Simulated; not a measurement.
# Te on Pt(100): change of the work function, part 3 of 5

How does Te on the hollow site change the work function of Pt(100) as the layer fills?

Plane-wave DFT, PBE, built-in PAW (the session's first sound run).

So far, work function, upper face (eV): step 2 (the clean slab) 5.65; step 3 (37 atoms, coverage 0.111 ML, cell 3x3) 5.05.

### Step 4. Adsorbate added, k-mesh 6×6×1, coverage 0.25 ML

System of this step: Te/Pt(100). The cell holds 17 atoms: 16 Pt and 1 Te. Cell: a = 5.544 Å, b = 5.544 Å, c = 26.032 Å, α = 90.0°, β = 90.0°, γ = 90.0°. Vacuum lies along c.

Another coverage, to see how the dipoles act on each other as their distance changes.

Contents of input.yaml:

```yaml
crystal:
  lattice:
    - [5.5437171646, 0.0, 0.0]
    - [0.0, 5.5437171646, 0.0]
    - [0.0, 0.0, 26.0324954228]
  atoms:
    - { symbol: Pt, position: [0.25, 0.25, 0.3457217548] }
    - { symbol: Pt, position: [0.0, 0.0, 0.4210122703] }
    - { symbol: Pt, position: [0.25, 0.25, 0.4977960136] }
    - { symbol: Pt, position: [0.0, 0.0, 0.5733766824] }
    - { symbol: Pt, position: [0.25, 0.75, 0.3457217548] }
    - { symbol: Pt, position: [0.0, 0.5, 0.4210122703] }
    - { symbol: Pt, position: [0.25, 0.75, 0.4977960136] }
    - { symbol: Pt, position: [0.0, 0.5, 0.5733766824] }
    - { symbol: Pt, position: [0.75, 0.25, 0.3457217548] }
    - { symbol: Pt, position: [0.5, 0.0, 0.4210122703] }
    - { symbol: Pt, position: [0.75, 0.25, 0.4977960136] }
    - { symbol: Pt, position: [0.5, 0.0, 0.5733766824] }
    - { symbol: Pt, position: [0.75, 0.75, 0.3457217548] }
    - { symbol: Pt, position: [0.5, 0.5, 0.4210122703] }
    - { symbol: Pt, position: [0.75, 0.75, 0.4977960136] }
    - { symbol: Pt, position: [0.5, 0.5, 0.5733766824] }
    - { symbol: Te, position: [0.25, 0.25, 0.6542782452] }
kpoints:
  mp_grid: { grid: [6, 6, 1] }
hamiltonian:
  xc: pbe
scf:
  occupations: { method: fermi_dirac, width: 0.1 }
  convergence: { dr2_threshold: 1.0e-08 }
efield:
  axis: 3
  dipole_correction: true
  ramp_position: 0.97
  ramp_width: 0.06
relax:
  f_tol: 0.02
  max_steps: 60
  constraints: [{ sites: [0, 1, 4, 5, 8, 9, 12, 13] }]
output:
  bader: true
  dos: { projected: true, e_range: [-8, 4] }
  write_potential: true
  write_density: true
  volumetric_format: npy
  elf: true
```

Launch:

```sh
$ dft run input.yaml --threads 4 --pin off --max-ram 12288MiB --backend cpu --events-out ev --progress --plain --runs-dir out
```

Numbers of over 12 decimals in the logs are rounded to 6 here.

Log:

```text
[...]
Crystal: 17 atoms, lattice volume = 800.051 Å³
Basis set: ecut = 420 eV, 15683 PW (Γ), exchange–correlation on 80×80×360 points (8 copies of the dense FFT grid, shifted against one another)
Bands: 183, of which v1, the nominal top of the filled ones, is band 152 counted from 1 (151 counted from 0)
Symmetry: 8 space group operations
[...]
k-points: 10 of 36
[...]
SCF iter   1: F=—  HF=-207343.877540 eV  |F-HF|=—  |Δ(HF+E_count)|=         —  Δρ=8.10e-3  dr2=6.01e0  ethr=1.77e-3  p=0.164 e·Å  D=3.72e-2 V/Å  ΔV_dip=-0.97 eV  dr2_dipole=1.27e0  V_vac-E_F(+/−)=4.19/5.16 eV  ⟨swp⟩=7.2  Hψ=7529  notcnv=0  defer=108
[...]
SCF iter  13: F=-207343.753117 eV  HF=-207343.753117 eV  |F-HF|=1.24e-8  |Δ(HF+E_count)|=   2.86e-8  Δρ=5.26e-7  dr2=4.72e-9  ethr=3.29e-12  p=0.207 e·Å  D=4.68e-2 V/Å  ΔV_dip=-1.22 eV  dr2_dipole=1.06e-11  V_vac-E_F(+/−)=4.46/5.67 eV  ⟨swp⟩=18.4  Hψ=14277  notcnv=0
SCF 1 converged in 13 iterations: F = -207343.753117 eV  dr2 = 4.72e-9
[...]
relax step   1: F+E_penalty+E_count = -207343.75311746 eV  Δ(F+E_penalty+E_count) = +0.000e0 eV  max|allowed force component| = 2.691e0 eV/Å  Δτ_max = 0.0000 Å  (13 SCF iters, accepted)
[...]
SCF iter  11: F=-207344.374213 eV  HF=-207344.374213 eV  |F-HF|=2.32e-8  |Δ(HF+E_count)|=   2.66e-8  Δρ=6.45e-7  dr2=8.08e-9  ethr=3.29e-12  p=0.218 e·Å  D=4.94e-2 V/Å  ΔV_dip=-1.29 eV  dr2_dipole=1.27e-12  V_vac-E_F(+/−)=4.39/5.68 eV  ⟨swp⟩=16.2  Hψ=13521  notcnv=0
SCF 2 converged in 11 iterations: F = -207344.374213 eV  dr2 = 8.08e-9
[...]
relax step   2: F+E_penalty+E_count = -207344.37421316 eV  Δ(F+E_penalty+E_count) = -6.211e-1 eV  max|allowed force component| = 1.302e0 eV/Å  Δτ_max = 0.1971 Å  (11 SCF iters, accepted)
SCF iter   1: F=—  HF=-207344.464842 eV  |F-HF|=—  |Δ(HF+E_count)|=         —  Δρ=4.29e-3  dr2=1.11e-1  ethr=6.85e-4  p=0.218 e·Å  D=4.94e-2 V/Å  ΔV_dip=-1.29 eV  dr2_dipole=6.18e-5  V_vac-E_F(+/−)=4.40/5.69 eV  ⟨swp⟩=4.3  Hψ=4321  notcnv=0  defer=141
[...]
SCF iter  12: F=-207344.451144 eV  HF=-207344.451144 eV  |F-HF|=1.27e-8  |Δ(HF+E_count)|=   3.61e-8  Δρ=4.17e-7  dr2=2.93e-9  ethr=3.29e-12  p=0.202 e·Å  D=4.58e-2 V/Å  ΔV_dip=-1.19 eV  dr2_dipole=2.40e-10  V_vac-E_F(+/−)=4.49/5.68 eV  ⟨swp⟩=16.4  Hψ=12904  notcnv=0
SCF 3 converged in 12 iterations: F = -207344.451144 eV  dr2 = 2.93e-9
[...]
relax step   3: F+E_penalty+E_count = -207344.45114362 eV  Δ(F+E_penalty+E_count) = -7.693e-2 eV  max|allowed force component| = 1.054e0 eV/Å  Δτ_max = 0.1946 Å  (12 SCF iters, accepted)
[...]
relax step   4: F+E_penalty+E_count = -207344.48901206 eV  Δ(F+E_penalty+E_count) = -3.787e-2 eV  max|allowed force component| = 1.778e-1 eV/Å  Δτ_max = 0.0985 Å  (11 SCF iters, accepted)
SCF iter   1: F=—  HF=-207344.495359 eV  |F-HF|=—  |Δ(HF+E_count)|=         —  Δρ=7.94e-4  dr2=1.42e-2  ethr=1.10e-5  p=0.208 e·Å  D=4.70e-2 V/Å  ΔV_dip=-1.22 eV  dr2_dipole=3.93e-3  V_vac-E_F(+/−)=4.46/5.68 eV  ⟨swp⟩=2.6  Hψ=3253  notcnv=0  defer=144
[...]
SCF iter   9: F=-207344.494044 eV  HF=-207344.494044 eV  |F-HF|=1.94e-8  |Δ(HF+E_count)|=   9.21e-8  Δρ=5.64e-7  dr2=4.77e-9  ethr=3.29e-12  p=0.208 e·Å  D=4.71e-2 V/Å  ΔV_dip=-1.23 eV  dr2_dipole=1.46e-10  V_vac-E_F(+/−)=4.46/5.68 eV  ⟨swp⟩=13.9  Hψ=13282  notcnv=0
SCF 5 converged in 9 iterations: F = -207344.494044 eV  dr2 = 4.77e-9
relax step   5: F+E_penalty+E_count = -207344.49404438 eV  Δ(F+E_penalty+E_count) = -5.032e-3 eV  max|allowed force component| = 8.065e-3 eV/Å  Δτ_max = 0.0173 Å  (9 SCF iters, accepted)
[...]
SCF converged after 9 iterations
Free energy (F): -207344.494044 eV
[...]
Internal energy: -207343.662277 eV  (E = F + TS)
E sigma→0 (E₀):  -207344.078161 eV
Entropy (-TS):   -0.831767 eV (-48.927 meV/atom)
Fermi energy:    4.048125 eV
Dipole field:    D = 0.047131 V/Å  (p = 0.208383 e·Å, saw-weighted, corrected)
Work function:   Φ+ = 4.4555 eV   Φ− = 5.6824 eV
[...]
--- Forces (eV/Å), atoms counted from 1 ---
  atom   1  Pt    -0.00000000     0.00000000    -0.27481738
  atom   2  Pt    -0.04250851    -0.04250851     0.08537379
  atom   3  Pt    -0.00000000     0.00000000    -0.00180763
  atom   4  Pt     0.00409640     0.00409640     0.00149382
  atom   5  Pt    -0.00000000     0.00000000    -0.04168988
  atom   6  Pt    -0.04250851     0.04250851     0.08537379
  atom   7  Pt     0.00000000     0.00000000    -0.00196186
  atom   8  Pt     0.00409640    -0.00409640     0.00149382
  atom   9  Pt     0.00000000     0.00000000    -0.04168988
  atom  10  Pt     0.04250851    -0.04250851     0.08537379
  atom  11  Pt     0.00000000     0.00000000    -0.00196186
  atom  12  Pt    -0.00409640     0.00409640     0.00149382
  atom  13  Pt     0.00000000     0.00000000     0.01845436
  atom  14  Pt     0.04250851     0.04250851     0.08537379
  atom  15  Pt    -0.00000000     0.00000000     0.00608514
  atom  16  Pt    -0.00409640    -0.00409640     0.00149382
  atom  17  Te    -0.00000000     0.00000000    -0.00806471
  max |Σ_I F_I| component: 1.67e-5 eV/Å
--- Band table (eV; the first three rows and the last of 10) ---
  k-point 0: bands = [... 148 lower, 4.0040, 4.1470, 4.2790, 4.2790, 4.5732, 4.6183, 4.6651, 4.9110, ... 27 higher]
  k-point 1: bands = [... 148 lower, 4.0249, 4.0283, 4.1760, 4.2711, 4.2969, 4.4251, 4.4959, 4.6195, ... 27 higher]
  k-point 2: bands = [... 148 lower, 3.8919, 3.9419, 3.9523, 4.0578, 4.0600, 4.1237, 4.2856, 4.3044, ... 27 higher]
  k-point 9: bands = [... 148 lower, 3.0601, 3.1904, 3.6296, 3.6296, 4.0209, 4.0302, 4.0932, 4.0932, ... 27 higher]
--- Relaxed structure (5 steps of the walk, 5 accepted, 0 SCFs on fresh bases) ---
  F+E_penalty+E_count = -207344.49404438 eV   max|allowed force component| = 8.065e-3 eV/Å
  atoms:
    - { symbol: Pt, position: [0.25, 0.25, 0.3457217548] }
    - { symbol: Pt, position: [0.0, 0.0, 0.4210122703] }
    - { symbol: Pt, position: [0.25, 0.25, 0.497660] }
    - { symbol: Pt, position: [-0.0065416, -0.0065416, 0.577291] }
    - { symbol: Pt, position: [0.25, 0.75, 0.3457217548] }
    - { symbol: Pt, position: [0.0, 0.5, 0.4210122703] }
    - { symbol: Pt, position: [0.25, 0.75, 0.498165] }
    - { symbol: Pt, position: [-0.0065416, 0.506542, 0.577291] }
    - { symbol: Pt, position: [0.75, 0.25, 0.3457217548] }
    - { symbol: Pt, position: [0.5, 0.0, 0.4210122703] }
    - { symbol: Pt, position: [0.75, 0.25, 0.498165] }
    - { symbol: Pt, position: [0.506542, -0.0065416, 0.577291] }
    - { symbol: Pt, position: [0.75, 0.75, 0.3457217548] }
    - { symbol: Pt, position: [0.5, 0.5, 0.4210122703] }
    - { symbol: Pt, position: [0.75, 0.75, 0.500489] }
    - { symbol: Pt, position: [0.506542, 0.506542, 0.577291] }
    - { symbol: Te, position: [0.25, 0.25, 0.642350] }
--- Bader charges: 17 sites ---
  site symbol  charge [e]  shift [e]
     0     Pt     -0.0490     0.0000
     1     Pt      0.0525     0.0000
     2     Pt      0.0231     0.0000
     3     Pt     -0.1264     0.0002
     4     Pt     -0.0490     0.0000
     5     Pt      0.0525     0.0000
     6     Pt      0.0210     0.0000
     7     Pt     -0.1264     0.0002
     8     Pt     -0.0490     0.0000
     9     Pt      0.0525     0.0000
    10     Pt      0.0210     0.0000
    11     Pt     -0.1264     0.0002
    12     Pt     -0.0428     0.0000
    13     Pt      0.0525     0.0000
    14     Pt     -0.0449     0.0000
    15     Pt     -0.1264     0.0002
    16     Te      0.4650     0.0006
  estimated error of the sums over rays = 3.1e-4 e
```

It took 5.4 min on 4 threads of Arm Neoverse V1, shared host; peak memory 3.6 GiB.

Relaxation path:

```tsv
step	energy less that of the first step (eV)	largest force component (eV/Å)
1	0.0000	2.6914
2	-0.6211	1.3019
3	-0.6980	1.0543
4	-0.7359	0.1778
5	-0.7409	0.0081
```

The run keeps the 8 symmetry operations that it works with, so distortions that break them were not tested.

The atoms that moved most (Å):

```tsv
atom	dx	dy	dz	length
Te17	0.000	0.000	-0.311	0.311
Pt4	-0.036	-0.036	0.102	0.114
Pt12	0.036	-0.036	0.102	0.114
Pt8	-0.036	0.036	0.102	0.114
Pt16	0.036	0.036	0.102	0.114
Pt15	0.000	0.000	0.070	0.070
Pt7	0.000	0.000	0.010	0.010
Pt11	0.000	0.000	0.010	0.010
```

Final coordinates:

```cif
data_structure
_symmetry_space_group_name_H-M 'P 1'
_symmetry_Int_Tables_number 1
_cell_length_a 5.5437
_cell_length_b 5.5437
_cell_length_c 26.0325
_cell_angle_alpha 90.000
_cell_angle_beta 90.000
_cell_angle_gamma 90.000
_cell_volume 800.05
loop_
_atom_site_label
_atom_site_type_symbol
_atom_site_fract_x
_atom_site_fract_y
_atom_site_fract_z
_atom_site_occupancy
Pt1 Pt 0.25000 0.25000 0.34572 1
Pt2 Pt 0.00000 0.00000 0.42101 1
Pt3 Pt 0.25000 0.25000 0.49766 1
Pt4 Pt 0.99346 0.99346 0.57729 1
Pt5 Pt 0.25000 0.75000 0.34572 1
Pt6 Pt 0.00000 0.50000 0.42101 1
Pt7 Pt 0.25000 0.75000 0.49817 1
Pt8 Pt 0.99346 0.50654 0.57729 1
Pt9 Pt 0.75000 0.25000 0.34572 1
Pt10 Pt 0.50000 0.00000 0.42101 1
Pt11 Pt 0.75000 0.25000 0.49817 1
Pt12 Pt 0.50654 0.99346 0.57729 1
Pt13 Pt 0.75000 0.75000 0.34572 1
Pt14 Pt 0.50000 0.50000 0.42101 1
Pt15 Pt 0.75000 0.75000 0.50049 1
Pt16 Pt 0.50654 0.50654 0.57729 1
Te17 Te 0.25000 0.25000 0.64235 1
```

Numbers from this step:

```
energy at zero smearing        : -207344.0782 eV
work function, upper face      : 4.455 eV
work function, lower face      : 5.682 eV
dipole along the normal        : 0.2084 e·Å
step between the vacuum levels : -1.227 eV
```

The density of states has structure finer than the step of the table below, so its rows give means over 0.25 eV, whole bins alone (the curve runs from -8 to 1.98 eV). Peaks (eV: height): -4.630: 44.9, -3.700: 40.8, -3.310: 40.5, -3.190: 62.4, -2.980: 43.3, -2.110: 54.2, -0.420: 39.5.

Density of states against energy, zero at the Fermi level; means over each step:

```tsv
energy (eV)	density of states (states/eV a cell)
-7.75	1.25
-7.50	2.27
-7.25	4.04
-7.00	4.27
-6.75	6.88
-6.50	9.75
-6.25	11.8
-6.00	21.5
-5.75	22.5
-5.50	22.9
-5.25	17.9
-5.00	16.5
-4.75	21.3
-4.50	21.9
-4.25	22.2
-4.00	26.5
-3.75	24.0
-3.50	23.5
-3.25	39.8
-3.00	27.6
-2.75	21.0
-2.50	21.9
-2.25	29.4
-2.00	27.9
-1.75	24.2
-1.50	25.2
-1.25	29.7
-1.00	27.3
-0.75	28.8
-0.50	27.5
-0.25	21.6
0.00	30.0
0.25	16.9
0.50	9.53
0.75	9.08
1.00	6.42
1.25	3.23
1.50	5.97
1.75	5.36
```

Projected DOS per atom over height of the atomic layer and energy from the Fermi level. Layers: Pt4 Pt4 Pt4 Pt4 Te from below.

Ten even steps from '_' (0.02 states/eV) to '@' (2.39 states/eV), each cell a mean:
```
........::
________..
........--
::::--::::
####**==..
%%****++..
@@++++##..
%%==**%%..
##==++##..
@@==++##::
**====**::
%%@@%%%%--
==++****--
++******--
==++++**==
--++====..
==%%**==::
::##**==--
..----....
__....____
__....____
__________
```
Columns: height of the atomic layer (Å) from 9 to 16.7 (not evenly spaced); rows upwards: energy from the Fermi level (eV) from -7.96 to 1.95.

Electrostatic potential energy in the ca plane at fractional y = 0.250, with atoms of Pt and Te within 0.2 Å of it. With pseudopotentials it is smooth inside the atoms' cores, unlike the true potential.

Ten even steps from '0' (-68 eV) to '9' (9 eV), each cell a mean:
```
99888999999998889999999999999999999999999999
98534799999985357999999999999999999999999999
96100489999851014899999999999999999999999999
85000289999840003899999999999999999999999999
96100489999851015899999999999999999999999999
98544799999985457999999999999999999999999999
99888999999998889999999999999999999999999999
99999999999999999999999989999999999999999999
99767899999987678999998767899999999999999999
97312589999962126999987798789999999999999999
85000389999840004899987999879999999999999999
85000389999840004899987999879999999999999999
97312589999962126999987798789999999999999999
99767899999987678999998777899999999999999999
99999999999999999999999999999999999999999999
```
Columns run along c (16.0 Å, from fractional 0.30 to 0.92 of the cell; values clipped at the 3rd and 97th percentile), rows up along a (5.5 Å). Atoms in or near the plane, at fractional coordinates: Pt at (0.35, 0.25), Pt at (0.50, 0.25), Pt at (0.35, 0.75), Pt at (0.50, 0.75), Te at (0.64, 0.25).

ELF in the ca plane at fractional y = 0.250, with atoms of Pt and Te within 0.2 Å of it. It is the smooth field of the valence electrons, not physical close to the nuclei.

Ten even steps from '0' (0.00) to '9' (0.83), each cell a mean:
```
23333222332223332223332333332100000000000000
23555332222235653222222111100000000000000000
35777632112357775322111000000000000000000000
36788642112368886321111000000000000000000000
35777632112357775322111100000000000000000000
23555332222235553222222111100000000000000000
23333222332223332223332333332100000000000000
23333222333223332223334556776421000000000000
23343322222223432222345556799752100000000000
34676532222346764222244323689963100000000000
36787642112367876321233100479974100000000000
36787642112367876321233100479974100000000000
34676532222346764222244323689963100000000000
23343322222223432222345556799752100000000000
23333222333223332223334556776421000000000000
```
Columns run along c (16.0 Å, from fractional 0.30 to 0.92 of the cell), rows up along a (5.5 Å). Atoms in or near the plane, at fractional coordinates: Pt at (0.35, 0.25), Pt at (0.50, 0.25), Pt at (0.35, 0.75), Pt at (0.50, 0.75), Te at (0.64, 0.25).

Valence density in the ca plane at fractional y = 0.250, with atoms of Pt and Te within 0.2 Å of it. It is the smooth field of the valence electrons, not physical close to the nuclei.

Ten steps, logarithmic in the rise over the least value, from '0' (0 e/Å³) to '9' (14 e/Å³), each cell a mean:
```
12333222222223332222221110000000000000000000
13566422222246664222211000000000000000000000
25888632112368986321110000000000000000000000
26899742112369997321110000000000000000000000
25888632112358886321110000000000000000000000
13566422222246664222211000000000000000000000
12333222222223332222221110000000000000000000
11222222222222222222222222110000000000000000
12454322222234543222223343321000000000000000
24787532112257875211223677531000000000000000
26899742112368986311124899632000000000000000
26899742112368986311124899632000000000000000
24787532112257875211223677531000000000000000
12454322222234543222223343311000000000000000
11222222222222222222222222110000000000000000
```
Columns run along c (16.0 Å, from fractional 0.30 to 0.92 of the cell), rows up along a (5.5 Å). Atoms in or near the plane, at fractional coordinates: Pt at (0.35, 0.25), Pt at (0.50, 0.25), Pt at (0.35, 0.75), Pt at (0.50, 0.75), Te at (0.64, 0.25).

The relaxation took 5 steps and lowered the energy by 0.74 eV; the largest force on the free atoms ends at 0.0081 eV/Å.

By hand: a sheet of dipoles makes a step −p/(ε₀A) in the electron's potential. With e/ε₀ = 180.95 V·Å, p = 0.2084 e·Å and A = 30.73 Å², that is −180.95 × (0.2084) / 30.73 = -1.227 eV, and the two vacuum levels of the run differ by -1.227 eV.

The covered face has 4.46 eV, -1.19 eV against the clean one; the bare back face has moved by +0.04 eV, a measure of how thin the slab is.

### Step 5. Adsorbate added, k-mesh 6×6×1, coverage 0.5 ML

System of this step: Te/Pt(100). The cell holds 18 atoms: 16 Pt and 2 Te. Cell: a = 5.544 Å, b = 5.544 Å, c = 26.032 Å, α = 90.0°, β = 90.0°, γ = 90.0°. Vacuum lies along c.

Another coverage, to see how the dipoles act on each other as their distance changes.

input.yaml, as its differences from that of step 4:

```diff
@@ -23,2 +23,3 @@
     - { symbol: Te, position: [0.25, 0.25, 0.6542782452] }
+    - { symbol: Te, position: [0.75, 0.75, 0.6542782452] }
 kpoints:
@@ -45,2 +46 @@
   volumetric_format: npy
-  elf: true
```

Log:

```text
[...]
Crystal: 18 atoms, lattice volume = 800.051 Å³
Basis set: ecut = 420 eV, 15683 PW (Γ), exchange–correlation on 80×80×360 points (8 copies of the dense FFT grid, shifted against one another)
Bands: 192, of which v1, the nominal top of the filled ones, is band 160 counted from 1 (159 counted from 0)
Symmetry: 16 space group operations
[...]
2     Pt     -0.0439     0.0000
     3     Pt     -0.1779     0.0002
     4     Pt     -0.0402     0.0000
     5     Pt      0.0515     0.0000
     6     Pt     -0.0076     0.0000
     7     Pt     -0.1779     0.0002
[...]
14     Pt     -0.0439     0.0000
    15     Pt     -0.1779     0.0002
    16     Te      0.3975     0.0005
    17     Te      0.3975     0.0005
  estimated error of the sums over rays = 3.9e-4 e
[key lines of the parts left out:]
SCF converged after 9 iterations
Free energy (F): -214325.806969 eV
Fermi energy:    4.894499 eV
Dipole field:    D = 0.074167 V/Å  (p = 0.327921 e·Å, saw-weighted, corrected)
Work function:   Φ+ = 3.7681 eV   Φ− = 5.6989 eV
```

The job ended after 4.6 min (4 threads; peak memory 3.8 GiB).

The steps of the relaxation:

```tsv
step	energy less that of the first step (eV)	largest force component (eV/Å)
1	0.0000	2.0802
2	-1.0438	0.3022
3	-1.0531	0.0951
4	-1.0552	0.0169
```

The run keeps the 16 symmetry operations that it works with, so distortions that break them were not tested.

The atoms that moved most (Å):

```tsv
atom	dx	dy	dz	length
Te18	0.000	0.000	-0.179	0.179
Te17	0.000	0.000	-0.179	0.179
Pt4	0.000	0.000	0.155	0.155
Pt8	0.000	0.000	0.155	0.155
Pt16	0.000	0.000	0.155	0.155
Pt12	0.000	0.000	0.155	0.155
Pt3	0.000	0.000	0.092	0.092
Pt15	0.000	0.000	0.092	0.092
```

The relaxed structure:

```cif
data_structure
_symmetry_space_group_name_H-M 'P 1'
_symmetry_Int_Tables_number 1
_cell_length_a 5.5437
_cell_length_b 5.5437
_cell_length_c 26.0325
_cell_angle_alpha 90.000
_cell_angle_beta 90.000
_cell_angle_gamma 90.000
_cell_volume 800.05
loop_
_atom_site_label
_atom_site_type_symbol
_atom_site_fract_x
_atom_site_fract_y
_atom_site_fract_z
_atom_site_occupancy
Pt1 Pt 0.25000 0.25000 0.34572 1
Pt2 Pt 0.00000 0.00000 0.42101 1
Pt3 Pt 0.25000 0.25000 0.50132 1
Pt4 Pt 0.00000 0.00000 0.57931 1
Pt5 Pt 0.25000 0.75000 0.34572 1
Pt6 Pt 0.00000 0.50000 0.42101 1
Pt7 Pt 0.25000 0.75000 0.49639 1
Pt8 Pt 0.00000 0.50000 0.57931 1
Pt9 Pt 0.75000 0.25000 0.34572 1
Pt10 Pt 0.50000 0.00000 0.42101 1
Pt11 Pt 0.75000 0.25000 0.49639 1
Pt12 Pt 0.50000 0.00000 0.57931 1
Pt13 Pt 0.75000 0.75000 0.34572 1
Pt14 Pt 0.50000 0.50000 0.42101 1
Pt15 Pt 0.75000 0.75000 0.50132 1
Pt16 Pt 0.50000 0.50000 0.57931 1
Te17 Te 0.25000 0.25000 0.64740 1
Te18 Te 0.75000 0.75000 0.64740 1
```

The density of states has structure finer than the step of the table below, so its rows give means over 0.25 eV, whole bins alone (the curve runs from -8 to 1.98 eV). Peaks (eV: height): -3.880: 41.5, -3.400: 41.2, -3.160: 54.2, -2.920: 49.6, -2.800: 51.8, -2.170: 46.7, -2.110: 48.0.

Table of density of states by energy, zero at the Fermi level; means over each step:

```tsv
energy (eV)	density of states (states/eV a cell)
-7.75	1.52
-7.50	3.04
-7.25	3.84
-7.00	6.50
-6.75	11.1
-6.50	8.47
-6.25	17.1
-6.00	20.9
-5.75	24.3
-5.50	27.7
-5.25	20.1
-5.00	22.0
-4.75	19.9
-4.50	20.7
-4.25	26.0
-4.00	27.8
-3.75	26.5
-3.50	28.3
-3.25	35.0
-3.00	26.6
-2.75	21.7
-2.50	27.4
-2.25	28.7
-2.00	26.3
-1.75	23.3
-1.50	21.3
-1.25	29.1
-1.00	26.5
-0.75	21.3
-0.50	24.7
-0.25	23.2
0.00	29.8
0.25	13.3
0.50	14.8
0.75	8.88
1.00	6.43
1.25	7.53
1.50	6.16
1.75	2.96
```

The relaxation took 4 steps and lowered the energy by 1.1 eV; the largest force on the free atoms ends at 0.017 eV/Å.

The covered face has 3.77 eV, -1.88 eV against the clean one; the bare back face has moved by +0.05 eV, a measure of how thin the slab is.

(Part 3 of 5 ends here.)

[Logs are printed without paths, hosts, clocks, repeated set-up lines and the standing remarks that a program may print on its own settings, such as how far it seeks lower states.]

[Hosts, paths, dates, database ids (printed as entryN), source tags and the programs' standing remarks are cut or masked in the printed files.]

[Maps of the electrostatic potential energy from the program leave out the sawtooth potential of an applied field or a dipole correction, so their vacuum need not be flat; planar profiles and work functions include it.]

[The density of states shown here was stored with 400 of the rows of the run's finer table, so its peaks can read low, often by over a quarter, or be missed, and its means over a window can be off by a tenth or more.]
